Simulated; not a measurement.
# Simulated STM of Ni monolayer on Ti(0001), started antiferromagnetic

What would an STM show on Ni monolayer on Ti(0001), started antiferromagnetic at several biases?

Main program and level: unnamed code; plane-wave DFT, PBE, built-in PAW, in the first sound run; inputs show where later runs differ.

Most raw output is cut from this account.

In doubt: warnings of the run leave room for a lower electronic state (step 3), so energies may not be the lowest and differences between runs may mislead.

## Step 1: Starting point

The cell holds 10 atoms: 8 Ti and 2 Ni. Its edges and angles: a = 5.900 Å, b = 2.950 Å, c = 26.053 Å, α = 90.0°, β = 90.0°, γ = 60.0°. Vacuum lies along c.

## Step 2: Relaxing the slab

The structure is relaxed first, because levels and dipoles at a surface follow the positions of the outer atoms.

The input, input.yaml:

```yaml
crystal:
  lattice:
    - [5.9, 0.0, 0.0]
    - [1.475, 2.5547749412, 0.0]
    - [0.0, 0.0, 26.0529895]
  atoms:
    - { symbol: Ti, position: [0.0, 0.0, 0.326258144] }
    - { symbol: Ti, position: [0.5, 0.0, 0.326258144] }
    - { symbol: Ti, position: [0.33333333, 0.66666667, 0.4161633735] }
    - { symbol: Ti, position: [0.83333333, 0.66666667, 0.4161633735] }
    - { symbol: Ti, position: [0.0, 0.0, 0.506068603] }
    - { symbol: Ti, position: [0.5, 0.0, 0.506068603] }
    - { symbol: Ti, position: [0.33333333, 0.66666667, 0.5959738325] }
    - { symbol: Ti, position: [0.83333333, 0.66666667, 0.5959738325] }
    - { symbol: Ni, position: [0.0, 0.0, 0.673741856], spin: 3.0 }
    - { symbol: Ni, position: [0.5, 0.0, 0.673741856], spin: -3.0 }
magnetization:
  spin_polarized: true
kpoints:
  mp_grid: { grid: [6, 11, 1] }
hamiltonian:
  xc: pbe
scf:
  occupations: { method: fermi_dirac, width: 0.1 }
  convergence: { dr2_threshold: 1.0e-08 }
efield:
  axis: 3
  dipole_correction: true
  ramp_position: 0.97
  ramp_width: 0.06
relax:
  f_tol: 0.015
  max_steps: 90
  constraints: [{ sites: [0, 1, 2, 3] }]
output:
  write_potential: true
  write_density: true
  volumetric_format: npy
```

Command:

```console
$ dft run input.yaml --threads 4 --pin off --max-ram 6144MiB --backend cpu --events-out ev --progress --plain --runs-dir out
```

Wall time 11 min (4 threads of Intel Xeon Platinum 8488C (Sapphire Rapids), shared host); peak memory 4.9 GiB.

Step by step:

```
step  energy less that of the first step (eV)  largest force component (eV/Å)
   1                                   0.0000                          0.9873
   2                                  -0.2292                          0.5375
   3                                  -0.2709                          0.0962
   4                                  -0.2724                          0.0061
```

The atoms that moved most (Å):

```csv
atom,dx,dy,dz,length
Ni10,-0.001,0.000,-0.253,0.253
Ni9,-0.001,0.000,-0.253,0.253
Ti6,0.000,0.000,0.029,0.029
Ti5,0.000,0.000,0.029,0.029
Ti8,0.000,0.000,-0.015,0.015
Ti7,0.000,0.000,-0.015,0.015
```

Final coordinates:

```cif
data_structure
_symmetry_space_group_name_H-M 'P 1'
_symmetry_Int_Tables_number 1
_cell_length_a 5.9000
_cell_length_b 2.9500
_cell_length_c 26.0530
_cell_angle_alpha 90.000
_cell_angle_beta 90.000
_cell_angle_gamma 60.000
_cell_volume 392.70
loop_
_atom_site_label
_atom_site_type_symbol
_atom_site_fract_x
_atom_site_fract_y
_atom_site_fract_z
_atom_site_occupancy
Ti1 Ti 0.00000 0.00000 0.32626 1
Ti2 Ti 0.50000 0.00000 0.32626 1
Ti3 Ti 0.33333 0.66667 0.41616 1
Ti4 Ti 0.83333 0.66667 0.41616 1
Ti5 Ti 0.99997 0.99997 0.50718 1
Ti6 Ti 0.49997 0.99997 0.50718 1
Ti7 Ti 0.33323 0.66677 0.59539 1
Ti8 Ti 0.83323 0.66677 0.59539 1
Ni9 Ni 0.99989 0.00007 0.66401 1
Ni10 Ni 0.49989 0.00007 0.66401 1
```

This step gave:

```
energy at zero smearing        : -31673.5844 eV
total moment                   : 1.470 μB
work function, upper face      : 4.188 eV
work function, lower face      : 4.284 eV
dipole along the normal        : 0.007986 e·Å
step between the vacuum levels : -0.09589 eV
```

Site moment by atom:

```csv
atom,site moment (μB)
Ti1,0.524
Ti2,0.524
Ti3,-0.070
Ti4,-0.070
Ti5,0.017
Ti6,0.017
Ti7,-0.010
Ti8,-0.010
Ni9,-0.007
Ni10,-0.007
```

The relaxation took 4 steps and lowered the energy by 0.27 eV; the largest force on the free atoms ends at 0.0061 eV/Å.

The work function of the upper face is 4.19 eV.

## Step 3: Band densities for the images

This step: plane-wave DFT, PBE, built-in PAW; Tersoff-Hamann images.

In the Tersoff-Hamann model the current follows the density of the states between the Fermi level and the bias, at the tip's place. That density is a faint tail, so the mesh is dense, empty bands are added and converged tightly, and narrow windows give the spectrum.

The input, input.yaml:

```yaml
crystal:
  lattice:
    - [5.9, 0.0, 0.0]
    - [1.475, 2.5547749412, 0.0]
    - [0.0, 0.0, 26.0529895]
  atoms:
    - { symbol: Ti, position: [0.0, 0.0, 0.326258144] }
    - { symbol: Ti, position: [0.5, 0.0, 0.326258144] }
    - { symbol: Ti, position: [0.33333333, 0.66666667, 0.4161633735] }
    - { symbol: Ti, position: [0.83333333, 0.66666667, 0.4161633735] }
    - { symbol: Ti, position: [-3.04732e-05, -3.20954e-05, 0.5071828904] }
    - { symbol: Ti, position: [0.4999694385, -3.20081e-05, 0.5071829452] }
    - { symbol: Ti, position: [0.333231977, 0.6667706225, 0.5953924696] }
    - { symbol: Ti, position: [0.8332318223, 0.666770778, 0.5953924279] }
    - { symbol: Ni, position: [-0.0001057577, 6.87413e-05, 0.6640142646], spin: 3.0 }
    - { symbol: Ni, position: [0.499894453, 6.85311e-05, 0.6640142151], spin: -3.0 }
magnetization:
  spin_polarized: true
kpoints:
  mp_grid: { grid: [12, 24, 1] }
hamiltonian:
  xc: pbe
scf:
  occupations: { method: fermi_dirac, width: 0.05 }
  convergence: { dr2_threshold: 1.0e-09 }
  n_extra_bands: 22
efield:
  axis: 3
  dipole_correction: true
  ramp_position: 0.97
  ramp_width: 0.06
output:
  band_densities:
    - { e_range: [-0.3, 0] }
    - { e_range: [-1.0, 0] }
    - { e_range: [-2.0, 0] }
    - { e_range: [0, 0.3] }
    - { e_range: [0, 1.0] }
    - { e_range: [0, 2.0] }
    - { e_range: [-2.0, -1.8] }
    - { e_range: [-1.8, -1.6] }
    - { e_range: [-1.6, -1.4] }
    - { e_range: [-1.4, -1.2] }
    - { e_range: [-1.2, -1.0] }
    - { e_range: [-1.0, -0.8] }
    - { e_range: [-0.8, -0.6] }
    - { e_range: [-0.6, -0.4] }
    - { e_range: [-0.4, -0.2] }
    - { e_range: [-0.2, 0.0] }
    - { e_range: [0.0, 0.2] }
    - { e_range: [0.2, 0.4] }
    - { e_range: [0.4, 0.6] }
    - { e_range: [0.6, 0.8] }
    - { e_range: [0.8, 1.0] }
    - { e_range: [1.0, 1.2] }
    - { e_range: [1.2, 1.4] }
    - { e_range: [1.4, 1.6] }
    - { e_range: [1.6, 1.8] }
    - { e_range: [1.8, 2.0] }
  band_residual_tolerance: 0.0001
  dos: { projected: true, e_range: [-5, 4] }
  write_potential: true
  write_density: true
  volumetric_format: npy
```

Wall time 23 min (4 threads); peak memory 4.8 GiB; 1.5 h of CPU time.

Numbers from this step:

| Quantity | Value |
| --- | --- |
| energy at zero smearing | -31673.5399 eV |
| work function, upper face | 4.203 eV |
| work function, lower face | 4.466 eV |
| dipole along the normal | 0.02190 e·Å |
| decay constant at -0.3 V | 1.200 Å⁻¹ |
| decay constant at -1 V | 1.170 Å⁻¹ |
| decay constant at -2 V | 1.206 Å⁻¹ |
| decay constant at +0.3 V | 1.064 Å⁻¹ |
| decay constant at +1 V | 1.000 Å⁻¹ |
| decay constant at +2 V | 0.8889 Å⁻¹ |
| step between the vacuum levels | -0.2629 eV |

Tip height over the top atom over a1 and a2. Constant current at the density 8.818e-05 e/Å^3, sample bias +0.3 V, tip polarisation 0.4 along the up spin.

Ten even steps from '0' (2.979 Å) to '9' (3.028 Å):
```
99753224689975322468
99864224689986422468
88764323578876432357
77764323467776432346
66654322356665432235
45544322344554432234
34443322233444332223
33333222223333322222
22222222222222222222
21111223322111122332
21001123332100112333
31000134443100013444
32000134553200013455
43100134664310013466
64200135676420013567
75310135787531013578
86421135788642113578
97531135799753113579
98642135799864213579
99743234799974323479
```
Columns: a1 from 0 to 0.95; rows upwards: a2 from 0 to 0.95.

Tip height over the top atom over a1 and a2. Constant current at the density 1.024e-04 e/Å^3, sample bias -0.3 V.

Values in Å, 12 rows by 16 columns, each cell a mean:
```
3.048 3.041 3.022 2.998 2.983 2.991 3.013 3.036 3.048 3.041 3.022 2.998 2.983 2.991 3.013 3.036
3.039 3.037 3.023 3.002 2.984 2.986 3.001 3.022 3.039 3.037 3.023 3.002 2.984 2.986 3.001 3.022
3.024 3.027 3.018 3.002 2.985 2.982 2.991 3.007 3.024 3.027 3.018 3.002 2.985 2.982 2.991 3.007
3.004 3.008 3.006 2.997 2.984 2.980 2.982 2.992 3.004 3.008 3.006 2.997 2.984 2.980 2.982 2.992
2.988 2.991 2.991 2.988 2.983 2.981 2.981 2.984 2.988 2.991 2.991 2.988 2.983 2.981 2.981 2.984
2.980 2.978 2.977 2.978 2.981 2.984 2.984 2.983 2.980 2.978 2.977 2.978 2.981 2.984 2.984 2.983
2.982 2.972 2.966 2.968 2.979 2.989 2.995 2.993 2.982 2.972 2.966 2.968 2.979 2.989 2.995 2.993
2.994 2.977 2.965 2.964 2.977 2.994 3.006 3.007 2.994 2.977 2.965 2.964 2.977 2.994 3.006 3.007
3.010 2.989 2.971 2.964 2.977 2.998 3.016 3.022 3.010 2.989 2.971 2.964 2.977 2.998 3.016 3.022
3.030 3.009 2.984 2.969 2.978 3.000 3.024 3.036 3.030 3.009 2.984 2.969 2.978 3.000 3.024 3.036
3.043 3.025 2.999 2.979 2.979 2.999 3.025 3.043 3.043 3.025 2.999 2.979 2.979 2.999 3.025 3.043
3.050 3.037 3.013 2.989 2.981 2.996 3.022 3.043 3.050 3.037 3.013 2.989 2.981 2.996 3.022 3.043
```
Columns: a1 from 0 to 0.95; rows upwards: a2 from 0 to 0.95.

Tip height over the top atom over a1 and a2. Constant current at the density 2.866e-06 e/Å^3, sample bias -0.3 V, tip polarisation 0.4 along the up spin.

Ten even steps from '0' (4.493 Å) to '9' (4.507 Å):
```
99864335799986433579
99875445789987544578
99875445679987544567
78775545577877554557
77765544567776554456
56655544555665554455
55555444445555544444
33333444443333344444
22222344432222234443
22112245542211224554
21001245542100124554
32000235553200023555
42000135664200013566
53100135775310013577
75200135777520013577
76310136787631013678
97521136899752113689
98632236899863223689
99752235899975223589
99753235799975323579
```
Columns: a1 from 0 to 0.95; rows upwards: a2 from 0 to 0.95.

Tip height over the top atom over a1 and a2. Constant current at the density 4.260e-04 e/Å^3, sample bias -2 V, tip polarisation 0.4 along the up spin.

Values in Å, 12 rows by 16 columns, each cell a mean:
```
3.012 3.011 3.006 2.999 2.995 2.997 3.003 3.009 3.012 3.011 3.006 2.999 2.995 2.997 3.003 3.009
3.010 3.010 3.006 3.000 2.995 2.995 3.000 3.006 3.010 3.010 3.006 3.000 2.995 2.995 3.000 3.006
3.007 3.007 3.005 3.000 2.994 2.993 2.996 3.001 3.007 3.007 3.005 3.000 2.994 2.993 2.996 3.001
3.001 3.003 3.002 2.999 2.994 2.992 2.993 2.997 3.001 3.003 3.002 2.999 2.994 2.992 2.993 2.997
2.998 2.999 2.999 2.997 2.995 2.993 2.993 2.995 2.998 2.999 2.999 2.997 2.995 2.993 2.993 2.995
2.995 2.996 2.996 2.995 2.995 2.994 2.994 2.995 2.995 2.996 2.996 2.995 2.995 2.994 2.994 2.995
2.996 2.995 2.994 2.994 2.995 2.997 2.998 2.997 2.996 2.995 2.994 2.994 2.995 2.997 2.998 2.997
2.999 2.996 2.993 2.993 2.996 2.999 3.001 3.001 2.999 2.996 2.993 2.993 2.996 2.999 3.001 3.001
3.003 2.999 2.995 2.993 2.996 3.000 3.004 3.006 3.003 2.999 2.995 2.993 2.996 3.000 3.004 3.006
3.008 3.003 2.998 2.994 2.996 3.001 3.007 3.010 3.008 3.003 2.998 2.994 2.996 3.001 3.007 3.010
3.011 3.007 3.001 2.996 2.996 3.001 3.007 3.011 3.011 3.007 3.001 2.996 2.996 3.001 3.007 3.011
3.013 3.010 3.004 2.998 2.995 2.999 3.006 3.011 3.013 3.010 3.004 2.998 2.995 2.999 3.006 3.011
```
Columns: a1 from 0 to 0.95; rows upwards: a2 from 0 to 0.95.

Density over a1 and a2. Constant height 4.5 Å over the top atom, sample bias +1 V, tip polarisation 0.4 along the up spin.

Ten even steps from '0' (2.30 × 1e-5 e/Å³) to '9' (2.31 × 1e-5 e/Å³):
```
99963235799996323579
99963224689996322468
99964213679996421367
89974102468997420246
79974200367997420036
68874200246887420024
57764200135776420013
46665300024666530002
35665310123566531012
34565332123456533212
34555433333455543333
34455554433445555443
55555566655555556665
66555667766655566776
77655668887765566888
88654568998865456899
99764568999976456899
99864468999986446899
99864357999986435799
99863346899996334689
```
Columns: a1 from 0 to 0.95; rows upwards: a2 from 0 to 0.95.

The local density of states 4 A over the top atom by energy, zero at the Fermi level; values in e/(Å³ eV):

```csv
energy (eV),mean over the cell,over the first top atom,over the second top atom,over Ni (atom 9),over Ti (atom 7)
-1.90,7.1e-6,6.9e-6,6.9e-6,6.9e-6,7.4e-6
-1.70,2.1e-5,2.1e-5,2.1e-5,2.1e-5,2.2e-5
-1.50,1.5e-5,1.4e-5,1.4e-5,1.4e-5,1.6e-5
-1.30,4.3e-6,3.2e-6,3.2e-6,3.2e-6,4.9e-6
-1.10,1.9e-5,1.8e-5,1.8e-5,1.8e-5,1.9e-5
-0.90,7.0e-5,7.3e-5,7.3e-5,7.3e-5,6.9e-5
-0.70,2.2e-6,1.9e-6,1.9e-6,1.9e-6,2.2e-6
-0.50,3.6e-6,3.9e-6,3.9e-6,3.9e-6,3.1e-6
-0.30,1.1e-5,1.2e-5,1.2e-5,1.2e-5,1.1e-5
-0.10,4.0e-5,4.2e-5,4.2e-5,4.2e-5,4.0e-5
0.10,2.6e-5,2.7e-5,2.7e-5,2.7e-5,2.6e-5
0.30,5.8e-5,5.8e-5,5.8e-5,5.8e-5,5.7e-5
0.50,1.2e-5,1.2e-5,1.2e-5,1.2e-5,1.2e-5
0.70,8.6e-5,8.8e-5,8.8e-5,8.8e-5,8.5e-5
0.90,1.4e-4,1.4e-4,1.4e-4,1.4e-4,1.3e-4
1.10,2.5e-4,2.5e-4,2.5e-4,2.5e-4,2.4e-4
1.30,1.4e-4,1.5e-4,1.5e-4,1.5e-4,1.4e-4
1.50,3.6e-4,3.6e-4,3.6e-4,3.6e-4,3.6e-4
1.70,3.9e-4,3.9e-4,3.9e-4,3.9e-4,3.9e-4
1.90,1.2e-4,1.2e-4,1.2e-4,1.2e-4,1.2e-4
```

The spin polarisation of the vacuum states at 4 A by energy, zero at the Fermi level:

```csv
energy (eV),mean over the cell,over the first top atom,over the second top atom,over Ni (atom 9),over Ti (atom 7)
-1.90,1.7e-6,-1.3e-5,1.6e-5,-1.3e-5,-2.0e-6
-1.70,2.3e-7,3.7e-6,-3.1e-6,3.7e-6,-3.5e-6
-1.50,1.2e-6,1.5e-6,9.8e-7,1.5e-6,6.5e-7
-1.30,-2.2e-6,3.9e-6,-8.2e-6,3.9e-6,-3.1e-6
-1.10,-5.2e-7,-4.7e-7,-7.1e-7,-4.7e-7,1.2e-6
-0.90,-3.0e-7,-1.9e-6,1.2e-6,-1.9e-6,3.7e-8
-0.70,-4.6e-6,3.2e-5,-4.7e-5,3.2e-5,-1.9e-5
-0.50,-7.9e-6,7.5e-6,-2.2e-5,7.5e-6,2.3e-6
-0.30,-1.1e-5,-6.4e-6,-1.6e-5,-6.4e-6,-2.7e-6
-0.10,-6.3e-6,-5.9e-6,-6.2e-6,-5.9e-6,-9.7e-6
0.10,-1.6e-6,-5.1e-6,2.6e-6,-5.1e-6,-3.5e-6
0.30,1.7e-6,5.0e-6,-1.8e-6,5.0e-6,5.9e-6
0.50,1.0e-6,-2.3e-5,2.5e-5,-2.3e-5,-5.3e-6
0.70,-3.0e-6,-1.3e-7,-5.1e-6,-1.3e-7,-4.3e-6
0.90,3.0e-6,-3.8e-6,9.6e-6,-3.8e-6,-1.2e-5
1.10,-3.7e-6,2.4e-6,-1.0e-5,2.4e-6,4.5e-6
1.30,1.1e-6,2.5e-6,-2.7e-7,2.5e-6,-4.9e-6
1.50,-1.1e-6,3.4e-7,-2.6e-6,3.4e-7,5.4e-6
1.70,-3.8e-6,-8.2e-6,4.6e-7,-8.2e-6,-1.3e-5
1.90,3.8e-6,2.1e-6,5.6e-6,2.1e-6,4.7e-6
```

States from -1 to 0 eV. The planar mean of the window's density by height over the top atom:

| height over the top atom (Å) | planar mean of the window's density (e/Å³) |
| --- | --- |
| 1.50 | 0.00662 |
| 1.75 | 0.00397 |
| 2.00 | 0.00232 |
| 2.25 | 0.00135 |
| 2.50 | 7.8e-4 |
| 2.75 | 4.5e-4 |
| 3.00 | 2.6e-4 |
| 3.25 | 1.5e-4 |
| 3.50 | 8.2e-5 |
| 3.75 | 4.6e-5 |
| 4.00 | 2.6e-5 |
| 4.25 | 1.4e-5 |
| 4.50 | 7.8e-6 |
| 4.75 | 4.3e-6 |
| 5.00 | 2.4e-6 |
| 5.25 | 1.3e-6 |
| 5.50 | 7.2e-7 |
| 5.75 | 3.9e-7 |
| 6.00 | 2.2e-7 |
| 6.25 | 1.2e-7 |
| 6.50 | 6.5e-8 |
| 6.75 | 3.6e-8 |
| 7.00 | 2.0e-8 |

Projected DOS per atom over height of the atomic layer and energy from the Fermi level. Layers: Ti2 Ti2 Ti2 Ti2 Ni2 from below.

Ten even steps from '_' (0.07 states/eV) to '@' (6.42 states/eV), each cell a mean:
```
::::....__
::......__
::::----__
::::----__
--------__
==::::::__
==....::..
::........
::..::..--
::::::__==
........%%
........@@
......__--
......::**
______..--
______..::
__________
__________
__________
__________
__________
__________
```
Columns: height of the atomic layer (Å) from 8.5 to 17.3 (not evenly spaced); rows upwards: energy from the Fermi level (eV) from -4.97 to 2.1.

Band density in the ca plane at fractional y = 0.000, with atoms of Ti and Ni within 0.2 Å of it.

Values in units of 1e-1 Å⁻³, 9 rows by 16 columns, each cell a mean:
```
1.4 0.1 0.1 0.1 0.7 0.7 0.3 0.2 0.9 1.7 0.1 0.0 0.0 0.0 0.0 0.0
0.3 0.1 0.2 0.1 0.2 0.1 0.2 0.2 0.1 0.1 0.0 0.0 0.0 0.0 0.0 0.0
0.2 0.1 0.2 0.1 0.1 0.1 0.1 0.3 0.1 0.1 0.0 0.0 0.0 0.0 0.0 0.0
1.1 0.1 0.1 0.1 0.5 0.5 0.2 0.2 0.5 1.0 0.1 0.0 0.0 0.0 0.0 0.0
2.2 0.2 0.1 0.1 1.1 1.1 0.3 0.2 2.3 3.9 0.1 0.0 0.0 0.0 0.0 0.0
0.6 0.1 0.1 0.1 0.3 0.3 0.2 0.2 0.2 0.4 0.0 0.0 0.0 0.0 0.0 0.0
0.2 0.1 0.2 0.1 0.1 0.1 0.1 0.3 0.1 0.1 0.0 0.0 0.0 0.0 0.0 0.0
0.4 0.1 0.1 0.1 0.2 0.2 0.2 0.2 0.1 0.2 0.0 0.0 0.0 0.0 0.0 0.0
2.0 0.2 0.1 0.1 1.0 1.0 0.3 0.2 1.9 3.4 0.1 0.0 0.0 0.0 0.0 0.0
```
Columns run along c (16.0 Å, from fractional 0.32 to 0.94 of the cell), rows up along a (5.9 Å). Atoms in or near the plane, at fractional coordinates: Ti at (0.33, 0.00), Ti at (0.33, 0.50), Ti at (0.51, 0.00), Ti at (0.51, 0.50), Ni at (0.66, 0.00), Ni at (0.66, 0.50).

Band density in the ca plane at fractional y = 0.000, with atoms of Ti and Ni within 0.2 Å of it.

Ten steps, logarithmic in the rise over the least value, from '0' (0.0 Å⁻³) to '9' (3.8 Å⁻³), each cell a mean:
```
65422222222356542222101588521000000000000000
44222222211234322222100255210000000000000000
22111122111122211112110122100000000000000000
11111122111122211112210000000000000000000000
21111122111122211112210011000000000000000000
33221222211123321122100133110000000000000000
55322222222245432222101377321000000000000000
66432222222356643222102699631000000000000000
65422222222356542222101588521000000000000000
44222222211234322222100255210000000000000000
22111122111122211112110122100000000000000000
11111122111122211112210000000000000000000000
21111122111122211112210011000000000000000000
33221222211123321122100133110000000000000000
55322222222245432222101377321000000000000000
66432222222356643222102699631000000000000000
```
Columns run along c (16.0 Å, from fractional 0.32 to 0.94 of the cell), rows up along a (5.9 Å). Atoms in or near the plane, at fractional coordinates: Ti at (0.33, 0.00), Ti at (0.33, 0.50), Ti at (0.51, 0.00), Ti at (0.51, 0.50), Ni at (0.66, 0.00), Ni at (0.66, 0.50).

[end of part 1 of 2]

[Logs are printed without paths, hosts, clocks, repeated set-up lines and the standing remarks that a program may print on its own settings, such as how far it seeks lower states.]

[Hosts, paths, dates, database ids (printed as entryN), source tags and the programs' standing remarks are cut or masked in the printed files.]
